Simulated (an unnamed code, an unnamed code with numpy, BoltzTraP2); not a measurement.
# Strain and the band edges of LaBi (invented, zincblende type), part 2 of 2

Aim: how do the band edges of LaBi (invented, zincblende type) move and split under small strains? The cell was relaxed beforehand at this level; its volume lies 31.3 % under that of the starting entry.

unnamed code; DFT PBEsol, scalar-relativistic, plane waves, PAW.

So far. Step 6 (Strained cell: along z, +0.5 %): At this level the gap is 1.17 eV on the k-mesh of the self-consistent run, which can miss the band edges. Step 7 (Strained cell: along z, -0.5 %): The run ends at a pressure of 0.17 GPa.

### Step 9. Strained cell: shear along [111], -0.5 %

The same strain reversed: the difference of the two runs gives the linear term.

The cell differs from the one that the last finished run ended in (a 5.185 → 5.134 Å, b 5.185 → 5.134 Å, c 5.185 → 5.134 Å, α 59.3 → 60.7°, β 59.3 → 60.7°, γ 59.3 → 60.7°).

input.yaml

```yaml
crystal:
  lattice:
    - [-0.0364817367, 3.6299327988, 3.6299327988]
    - [3.6299327988, -0.0364817367, 3.6299327988]
    - [3.6299327988, 3.6299327988, -0.0364817367]
  atoms:
    - { symbol: La, position: [0.0, 0.0, 0.0] }
    - { symbol: Bi, position: [0.75, 0.75, 0.75] }
kpoints:
  mp_grid: { grid: [6, 6, 6] }
hamiltonian:
  xc: pbesol
scf:
  occupations: { method: gaussian, width: 0.01 }
  n_extra_bands: 6
output:
  forces: true
  stress: true
  eigenvalues: true
  eigenstates:
    kpoints:
      - [-0.25, 0.5, 0.25]
      - [0.5, -0.25, 0.25]
      - [-0.25, 0.25, 0.5]
      - [0.0, 0.0, 0.0]
      - [-0.25, 0.5, 0.25]
      - [0.5, -0.25, 0.25]
      - [-0.25, 0.25, 0.5]
  write_potential: true
  volumetric_format: npy
relax:
  adjacent_minimum: "off"
  f_tol: 0.002
  max_steps: 30
```

Started as:

```
> dft run input.yaml --threads 2 --pin off --max-ram 5120MiB --backend cpu --events-out ev --progress --plain --runs-dir out
```

Numbers of over 12 decimals in the logs are rounded to 6 here.

Output:

```text
[...]
Crystal: 2 atoms, lattice volume = 97.101 Å³
Basis set: ecut = 420 eV, 1915 PW (Γ), exchange–correlation on 72×72×72 points (8 copies of the dense FFT grid, shifted against one another)
Bands: 19, of which v1, the nominal top of the filled ones, is band 13 counted from 1 (12 counted from 0)
Symmetry: 6 space group operations
[...]
k-point 31: bands = [... 9 lower, -3.1363, 4.6902, 5.3189, 5.3189, 7.8408, 7.9438, 7.9438, 7.9488, ... 2 higher]
--- Relaxed structure (4 steps of the walk, 4 accepted, 0 SCFs on fresh bases) ---
  F+E_penalty+E_count = -18404.14377852 eV   max|allowed force component| = 7.954e-4 eV/Å
  atoms:
    - { symbol: La, position: [0.00129282, 0.00129282, 0.00129282] }
    - { symbol: Bi, position: [0.748707, 0.748707, 0.748707] }
[key lines of the parts left out:]
SCF converged after 2 iterations
Free energy (F): -18404.143779 eV
Fermi energy:    6.579482 eV
P = ⅓ Tr σ = -0.0038 GPa (-0.038 kbar)
```

Run time: 14 s. Hardware: 2 threads of Arm Neoverse V1, shared host; peak memory 0.38 GiB.

From the run's Fermi level; bands 1 to 13 are filled. Levels at the listed points:

```
   k1     k2    k3  band 11 (eV)  band 12 (eV)  band 13 (eV)  band 14 (eV)  band 15 (eV)  band 16 (eV)
-0.25    0.5  0.25        -1.695        -1.607       -0.5794        0.5735         1.377         1.391
  0.5  -0.25  0.25        -1.695        -1.607       -0.5794        0.5735         1.377         1.391
-0.25   0.25   0.5        -1.695        -1.607       -0.5794        0.5735         1.377         1.391
    0      0     0        -1.565        -1.565        -1.499        0.6263         1.431         1.431
-0.25    0.5  0.25        -1.695        -1.607       -0.5794        0.5735         1.377         1.391
  0.5  -0.25  0.25        -1.695        -1.607       -0.5794        0.5735         1.377         1.391
-0.25   0.25   0.5        -1.695        -1.607       -0.5794        0.5735         1.377         1.391
```

The relaxation ends 1.1 meV an atom lower, with a largest force component of 8.0e-4 eV/Å.

### Step 10. Deformation potentials

Levels of different cells share no zero. Differences between bands need none; single edges are taken against the potential at the nuclei and a deep semicore band.

This step: DFT PBEsol, scalar-relativistic, plane waves, PAW (unnamed code with numpy post-processing).

Numbers from this step:

* bulk modulus: 32.3 GPa
* conduction volume potential: 3.203 eV, from the deepest semicore band
* valence volume potential: 2.082 eV, from the deepest semicore band
* C11: 31.5 GPa
* C12: 32.7 GPa
* C44: 0.8 GPa
* volume deformation potential of the gap: 1.12 eV, dE_gap/dlnV
* pressure coefficient of the gap: -34.7 meV/GPa

Central differences at +-0.005; hydro per unit volume strain; trig: xy = yz = xz; mean over a degenerate set; potential at the nuclei: smooth potential under a Gaussian of 0.2 Å, mean over atoms; neither reference gives absolute potentials. Deformation, by row:

```
strain        band  point  kx (Å⁻¹)  ky (Å⁻¹)  kz (Å⁻¹)  dE/d(strain), from the electrostatic potential at the nuclei (eV)  the same from the deepest semicore band (eV)  lowest branch less the mean (eV)  highest branch less the mean (eV)
 hydro  conduction      W    -0.861    -0.431         0                                                              1.546                                         3.203                                 -                                  -
 hydro  conduction      Γ         0         0         0                                                              0.082                                         1.738                                 -                                  -
 hydro     valence      W    -0.861    -0.431         0                                                              0.426                                         2.082                                 -                                  -
    zz  conduction      W    -0.861    -0.431         0                                                              1.294                                         2.955                                 -                                  -
    zz  conduction      W    -0.861         0    -0.431                                                              2.032                                         3.693                                 -                                  -
    zz  conduction      Γ         0         0         0                                                              0.076                                         1.737                                 -                                  -
    zz     valence      W    -0.861    -0.431         0                                                              1.055                                         2.716                                 -                                  -
    zz     valence      W    -0.861         0    -0.431                                                              -0.85                                         0.811                                 -                                  -
  trig  conduction      W    -0.861    -0.431         0                                                             -0.002                                        -0.004                                 -                                  -
  trig  conduction      Γ         0         0         0                                                             -0.001                                        -0.003                                 -                                  -
  trig     valence      W    -0.861    -0.431         0                                                             -0.002                                        -0.004                                 -                                  -
```

One per cent more volume, by uniform scaling, moves the gap of 1.15 eV by +11 meV.

### Step 11. What came out

```yaml
bulk_modulus: 32.3 GPa
conduction_volume_potential: 3.203 eV, from the deepest semicore band
valence_volume_potential: 2.082 eV, from the deepest semicore band
c11: 31.5 GPa
c12: 32.7 GPa
c44: 0.8 GPa
volume_deformation_potential_of_the_gap: 1.12 eV, dE_gap/dlnV
pressure_coefficient_of_the_gap: -34.7 meV/GPa
```

**Reading.** The gap changes by 1.12 eV per unit of uniform volume strain, and by -35 meV per GPa of hydrostatic pressure. Uniform shrinking of the cell narrows the gap. Differences between bands need no reference. Shifts of a single edge depend on the reference, and neither one used here is absolute. The order of the valleys is fragile: by their volume potentials in PBEsol the Γ valley drops below the W valley at a volume change of about +3.6 %, while the starting entry lies at +45.5 %, beyond that point. Spin–orbit coupling is left out, which can shift and split bands of the heavier elements. The structure was built on a prototype and is not known to exist; its stability against other structures was not tested. An elastic constant combination is negative: this structure is mechanically unstable.

[Launcher and loader lines and one remark on files are left out of these logs.]

[Logs are printed without paths, hosts, clocks, repeated set-up lines and the standing remarks that a program may print on its own settings, such as how far it seeks lower states.]

[Hosts, paths, dates, database ids (printed as entryN), source tags and the programs' standing remarks are cut or masked in the printed files.]
